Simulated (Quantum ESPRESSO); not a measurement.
# Carriers in AlN

How do electrons and holes move in AlN? Find the band edges, their curvature and the transport coefficients against doping.

Program: Quantum ESPRESSO 7.5. Level of theory: DFT PBEsol, scalar-relativistic, plane waves, GBRV ultrasoft pseudopotentials. Results are calculated unless marked as measured.

The structure was built from a prototype and need not be the compound's stable phase.

### 1. The starting structure

Symmetry: F-43m, No. 216, cubic system. The conventional cell has a = 4.380 Å, b = 4.380 Å, c = 4.380 Å, α = 90.00°, β = 90.00°, γ = 90.00°. Nearest to Al lie 4 N at 1.90 Å. Nearest to N lie 4 Al at 1.90 Å. Farther neighbours and most contacts between anions are not listed.

### 2. A first look on a coarse mesh

A cheap first run: it tells metal from semiconductor and sets the mesh and the occupations of what follows.

File probe.in:

```
&CONTROL
  calculation = 'scf'
  prefix      = 'x'
  outdir      = './tmp'
  pseudo_dir  = './pseudo'
  tprnfor     = .true.
  tstress     = .true.
  verbosity   = 'high'
/
&SYSTEM
  ibrav       = 0
  nat         = 2
  ntyp        = 2
  ecutwfc     = 45.0
  ecutrho     = 270.0
  occupations = 'smearing'
  smearing    = 'gaussian'
  degauss     = 0.01
/
&ELECTRONS
  conv_thr         = 1.0d-07
  mixing_beta      = 0.7
  electron_maxstep = 100
/
ATOMIC_SPECIES
 Al     26.9815  Al.upf
 N      14.0070  N.upf
CELL_PARAMETERS angstrom
     0.000000000    2.190000000    2.190000000
     2.190000000    0.000000000    2.190000000
     2.190000000    2.190000000    0.000000000
ATOMIC_POSITIONS crystal
 Al     0.000000000   0.000000000   0.000000000
 N      0.250000000   0.250000000   0.250000000
K_POINTS automatic
 8 8 8 0 0 0
```

Started as:

```
$ OMP_NUM_THREADS=1 mpirun -n 8 pw.x -nk 8 -in probe.in > probe.out
```

Log:

```text
Program PWSCF v.7.5

     This program is part of the open-source Quantum ESPRESSO suite
     for quantum simulation of materials; please cite
         "P. Giannozzi et al., J. Phys.:Condens. Matter 21 395502 (2009);
         "P. Giannozzi et al., J. Phys.:Condens. Matter 29 465901 (2017);
         "P. Giannozzi et al., J. Chem. Phys. 152 154105 (2020);
     in publications or presentations arising from this work. More details at

     Message from routine setup:
     using ibrav=0 with symmetry is DISCOURAGED, use correct ibrav instead

     G-vector sticks info
     --------------------
     sticks:   dense  smooth     PW     G-vecs:    dense   smooth      PW
     Sum         649     433    139                10777     5817    1067

     Using Slab Decomposition

     bravais-lattice index     =            0
     lattice parameter (alat)  =       5.8527  a.u.
     unit-cell volume          =     141.7617 (a.u.)^3
     number of atoms/cell      =            2
     number of atomic types    =            2
     number of electrons       =         8.00
     number of Kohn-Sham states=            8
     kinetic-energy cutoff     =      45.0000  Ry
     charge density cutoff     =     270.0000  Ry
     scf convergence threshold =      1.0E-07
     mixing beta               =       0.7000
     number of iterations used =            8  plain     mixing
     Exchange-correlation= SLA  PW   PSX  PSC
                           (   1   4  10   8   0   0   0)

     celldm(1)=   5.852723  celldm(2)=   0.000000  celldm(3)=   0.000000
     celldm(4)=   0.000000  celldm(5)=   0.000000  celldm(6)=   0.000000

     crystal axes: (cart. coord. in units of alat)
               a(1) = (   0.000000   0.707107   0.707107 )
               a(2) = (   0.707107   0.000000   0.707107 )
               a(3) = (   0.707107   0.707107   0.000000 )

     reciprocal axes: (cart. coord. in units 2 pi/alat)
               b(1) = ( -0.707107  0.707107  0.707107 )
               b(2) = (  0.707107 -0.707107  0.707107 )
               b(3) = (  0.707107  0.707107 -0.707107 )

     PseudoPot. # 1 for Al read from file:
     ./pseudo/Al.upf
     Pseudo is Ultrasoft + core correction, Zval =  3.0
     Using radial grid of  893 points,  3 beta functions with:
                l(1) =   0
                l(2) =   1
                l(3) =   2
     Q(r) pseudized with  8 coefficients,  rinner =    0.900   0.900   0.900
                                                       0.900   0.900

     PseudoPot. # 2 for N  read from file:
     ./pseudo/N.upf
     Pseudo is Ultrasoft + core correction, Zval =  5.0
     Using radial grid of  729 points,  4 beta functions with:
                l(1) =   0
                l(2) =   0
                l(3) =   1
                l(4) =   1
     Q(r) pseudized with  8 coefficients,  rinner =    0.900   0.900   0.900

     atomic species   valence    mass     pseudopotential
     Al                3.00    26.98150     Al( 1.00)
     N                 5.00    14.00700     N ( 1.00)

     24 Sym. Ops. (no inversion) found

                                    s                        frac. trans.

      isym =  1     identity

 cryst.   s( 1) = (     1          0          0      )
                  (     0          1          0      )
                  (     0          0          1      )

 cart.    s( 1) = (  1.0000000 -0.0000000  0.0000000 )
                  ( -0.0000000  1.0000000  0.0000000 )
                  ( -0.0000000  0.0000000  1.0000000 )

      isym =  2     180 deg rotation - cart. axis [0,0,1]

 cryst.   s( 2) = (     0          1         -1      )
                  (     1          0         -1      )
                  (     0          0         -1      )

 cart.    s( 2) = ( -1.0000000  0.0000000  0.0000000 )
                  (  0.0000000 -1.0000000  0.0000000 )
                  (  0.0000000 -0.0000000  1.0000000 )

      isym =  3     180 deg rotation - cart. axis [0,1,0]

 cryst.   s( 3) = (     0         -1          1      )
                  (     0         -1          0      )
                  (     1         -1          0      )

 cart.    s( 3) = ( -1.0000000 -0.0000000 -0.0000000 )
                  (  0.0000000  1.0000000 -0.0000000 )
                  (  0.0000000  0.0000000 -1.0000000 )

      isym =  4     180 deg rotation - cart. axis [1,0,0]

 cryst.   s( 4) = (    -1          0          0      )
                  (    -1          0          1      )
                  (    -1          1          0      )

 cart.    s( 4) = (  1.0000000  0.0000000 -0.0000000 )
                  ( -0.0000000 -1.0000000 -0.0000000 )
                  ( -0.0000000 -0.0000000 -1.0000000 )

      isym =  5     120 deg rotation - cart. axis [-1,-1,-1]

 cryst.   s( 5) = (     0          0          1      )
[...]
cart.    s( 5) = (  0.0000000  1.0000000 -0.0000000 )
[...]
isym =  6     120 deg rotation - cart. axis [-1,1,1]

 cryst.   s( 6) = (     1         -1          0      )
[...]
cart.    s( 6) = ( -0.0000000 -1.0000000 -0.0000000 )
[...]
isym =  7     120 deg rotation - cart. axis [1,1,-1]

 cryst.   s( 7) = (    -1          1          0      )
[...]
cart.    s( 7) = ( -0.0000000  1.0000000  0.0000000 )
[...]
isym =  8     120 deg rotation - cart. axis [1,-1,1]

 cryst.   s( 8) = (     0          0         -1      )
[...]
cart.    s( 8) = (  0.0000000 -1.0000000  0.0000000 )
[...]
isym =  9     120 deg rotation - cart. axis [1,1,1]

 cryst.   s( 9) = (     0          1          0      )
[...]
cart.    s( 9) = ( -0.0000000  0.0000000  1.0000000 )
[...]
isym = 10     120 deg rotation - cart. axis [-1,1,-1]

 cryst.   s(10) = (    -1          0          1      )
[...]
cart.    s(10) = (  0.0000000 -0.0000000  1.0000000 )
[...]
isym = 11     120 deg rotation - cart. axis [1,-1,-1]

 cryst.   s(11) = (     1          0         -1      )
[...]
cart.    s(11) = (  0.0000000  0.0000000 -1.0000000 )
[...]
isym = 12     120 deg rotation - cart. axis [-1,-1,1]

 cryst.   s(12) = (     0         -1          0      )
[...]
cart.    s(12) = ( -0.0000000 -0.0000000 -1.0000000 )
[...]
isym = 13     inv. 180 deg rotation - cart. axis [1,1,0]

 cryst.   s(13) = (     1          0         -1      )
[...]
k = 0.3536 0.1768-0.1768 (   724 PWs)   bands (ev):

    -6.6295   2.2962   5.9317   6.0132  13.7167  16.3340  18.1525  18.9910

     occupation numbers
     1.0000   1.0000   1.0000   1.0000   0.0000   0.0000   0.0000   0.0000

          k =-0.2652-0.4419 0.4419 (   722 PWs)   bands (ev):

[...]
occupation numbers
[...]
k =-0.1768-0.3536 0.3536 (   730 PWs)   bands (ev):

[...]
occupation numbers
[...]
k =-0.0884-0.2652 0.2652 (   730 PWs)   bands (ev):

[...]
occupation numbers
[...]
k = 0.0000-0.1768 0.1768 (   706 PWs)   bands (ev):

[...]
occupation numbers
[...]
k = 0.3536 0.0000 0.0000 (   713 PWs)   bands (ev):

[...]
occupation numbers
[...]
k = 0.4419 0.0884-0.0884 (   722 PWs)   bands (ev):

[...]
occupation numbers
[...]
k =-0.1768-0.5303 0.5303 (   713 PWs)   bands (ev):

[...]
occupation numbers
[...]
k =-0.0884-0.4419 0.4419 (   718 PWs)   bands (ev):

[...]
occupation numbers
[...]
k = 0.0000-0.3536 0.3536 (   716 PWs)   bands (ev):

[...]
k = 0.5303-0.0000 0.0000 (   725 PWs)   bands (ev):

[...]
k =-0.0884-0.6187 0.6187 (   726 PWs)   bands (ev):

[...]
k = 0.0000-0.5303 0.5303 (   718 PWs)   bands (ev):

[...]
k =-0.7071 0.0000 0.0000 (   740 PWs)   bands (ev):

[...]
k = 0.3536 0.1768 0.0000 (   723 PWs)   bands (ev):

[...]
occupation numbers
[...]
k =-0.2652-0.4419 0.6187 (   725 PWs)   bands (ev):

[...]
occupation numbers
[...]
k =-0.1768-0.3536 0.5303 (   722 PWs)   bands (ev):

[...]
occupation numbers
[...]
k =-0.1768-0.5303 0.7071 (   728 PWs)   bands (ev):

[...]
occupation numbers
[...]
k =-0.0884-0.4419 0.6187 (   719 PWs)   bands (ev):

    -5.5291   2.3216   3.6078   4.8750  12.4536  16.9836  18.6260  19.9129

     occupation numbers
     1.0000   1.0000   1.0000   1.0000   0.0000   0.0000   0.0000   0.0000

          k = 0.0000-0.3536 0.5303 (   720 PWs)   bands (ev):

    -5.6456   2.3534   3.4346   5.2603  13.1772  16.7458  18.3732  19.7154

     occupation numbers
     1.0000   1.0000   1.0000   1.0000   0.0000   0.0000   0.0000   0.0000

          k =-0.7071 0.1768-0.0000 (   730 PWs)   bands (ev):

    -5.4303   2.1559   4.3249   4.4214  11.2150  16.1843  19.9241  20.4181

     occupation numbers
     1.0000   1.0000   1.0000   1.0000   0.0000   0.0000   0.0000   0.0000

          k =-0.7071 0.3536 0.0000 (   724 PWs)   bands (ev):

    -5.3990   2.9334   3.2878   4.0042  12.7071  17.9889  18.5134  18.6401

     occupation numbers
     1.0000   1.0000   1.0000   1.0000   0.0000   0.0000   0.0000   0.0000

     the Fermi energy is     9.0817 ev

!    total energy              =     -26.96824825 Ry
     estimated scf accuracy    <       0.00000005 Ry
     smearing contrib. (-TS)   =      -0.00000000 Ry
     internal energy E=F+TS    =     -26.96824825 Ry

     The total energy is F=E-TS. E is the sum of the following terms:
     one-electron contribution =      -1.04562932 Ry
     hartree contribution      =       5.59895127 Ry
     xc contribution           =      -9.78140101 Ry
     ewald contribution        =     -21.74016919 Ry

     convergence has been achieved in   7 iterations

     Forces acting on atoms (cartesian axes, Ry/au):

     atom    1 type  1   force =    -0.00000000    0.00000000   -0.00000000
     atom    2 type  2   force =    -0.00000000   -0.00000000    0.00000000
     The non-local contrib.  to forces
     atom    1 type  1   force =    -0.00000000   -0.00000000    0.00000000
     atom    2 type  2   force =    -0.00000000   -0.00000000    0.00000000
     The ionic contribution  to forces
     atom    1 type  1   force =     0.00000000    0.00000000    0.00000000
     atom    2 type  2   force =    -0.00000000    0.00000000   -0.00000000
     The local contribution  to forces
     atom    1 type  1   force =     0.00000000    0.00000000    0.00000000
     atom    2 type  2   force =     0.00000000    0.00000000    0.00000000
     The core correction contribution to forces
     atom    1 type  1   force =     0.00000000    0.00000000   -0.00000000
     atom    2 type  2   force =    -0.00000000    0.00000000    0.00000000
     The Hubbard contrib.    to forces
     atom    1 type  1   force =     0.00000000    0.00000000    0.00000000
     atom    2 type  2   force =     0.00000000    0.00000000    0.00000000
     The SCF correction term to forces
     atom    1 type  1   force =    -0.00000000   -0.00000000   -0.00000000
     atom    2 type  2   force =     0.00000000   -0.00000000   -0.00000000

     Total force =     0.000000     Total SCF correction =     0.000000

     Computing stress (Cartesian axis) and pressure

          total   stress  (Ry/bohr**3)                   (kbar)     P=       -0.35
  -0.00000237  -0.00000000  -0.00000000           -0.35       -0.00       -0.00
  -0.00000000  -0.00000237  -0.00000000           -0.00       -0.35       -0.00
  -0.00000000  -0.00000000  -0.00000237           -0.00       -0.00       -0.35

     kinetic stress (kbar)   8968.93      0.00      0.00
                               -0.00   8968.93      0.00
                                0.00     -0.00   8968.93

     local   stress (kbar)  -3643.70     -0.00      0.00
                               -0.00  -3643.70      0.00
                                0.00      0.00  -3643.70

     nonloc. stress (kbar)   2693.62      0.00     -0.00
                               -0.00   2693.62     -0.00
                               -0.00     -0.00   2693.62

     hartree stress (kbar)   1936.66      0.00     -0.00
                                0.00   1936.66     -0.00
                               -0.00     -0.00   1936.66

     exc-cor stress (kbar)    610.11     -0.00      0.00
                               -0.00    610.11     -0.00
                                0.00     -0.00    610.11

     corecor stress (kbar)  -3046.10      0.00      0.00
                                0.00  -3046.10     -0.00
                                0.00     -0.00  -3046.10

     ewald   stress (kbar)  -7519.87      0.00      0.00
                                0.00  -7519.87      0.00
                                0.00      0.00  -7519.87

     hubbard stress (kbar)      0.00      0.00      0.00
                                0.00      0.00      0.00
                                0.00      0.00      0.00

     DFT-D   stress (kbar)      0.00      0.00      0.00
[...]
XDM     stress (kbar)      0.00      0.00      0.00
[...]
dft-nl  stress (kbar)      0.00      0.00      0.00
                                0.00      0.00      0.00
                                0.00      0.00      0.00

     TS-vdW  stress (kbar)      0.00      0.00      0.00
                                0.00      0.00      0.00
                                0.00      0.00      0.00

     MDB     stress (kbar)      0.00      0.00      0.00
                                0.00      0.00      0.00
                                0.00      0.00      0.00

     3D-RISM stress (kbar)      0.00      0.00      0.00
                                0.00      0.00      0.00
                                0.00      0.00      0.00

     Writing all to output data dir ./tmp/x.save/ :
     XML data file, charge density, pseudopotentials, collected wavefunctions

   JOB DONE.
```

It took 1.3 s on 8 MPI ranks of Arm Neoverse V1, shared host; peak memory 0.08 GiB; 9.4 s of CPU time.

Numbers from this step:

```
free energy                  : -366.9217 eV
energy per atom              : -183.4609 eV
volume per atom              : 10.50 Å³
pressure                     : -0.03500 GPa
gap on the ground-state mesh : 3.176 eV
```

The cell starts near rest (0.0 GPa), and the mesh shows a gap of 3.18 eV.

(Part 1 of 5 ends here.)

[Launcher and loader lines and one remark on files are left out of these logs.]

[Logs are printed without paths, hosts, clocks, repeated set-up lines and the standing remarks that a program may print on its own settings, such as how far it seeks lower states.]

[Hosts, paths, dates, database ids (printed as entryN), source tags and the programs' standing remarks are cut or masked in the printed files.]
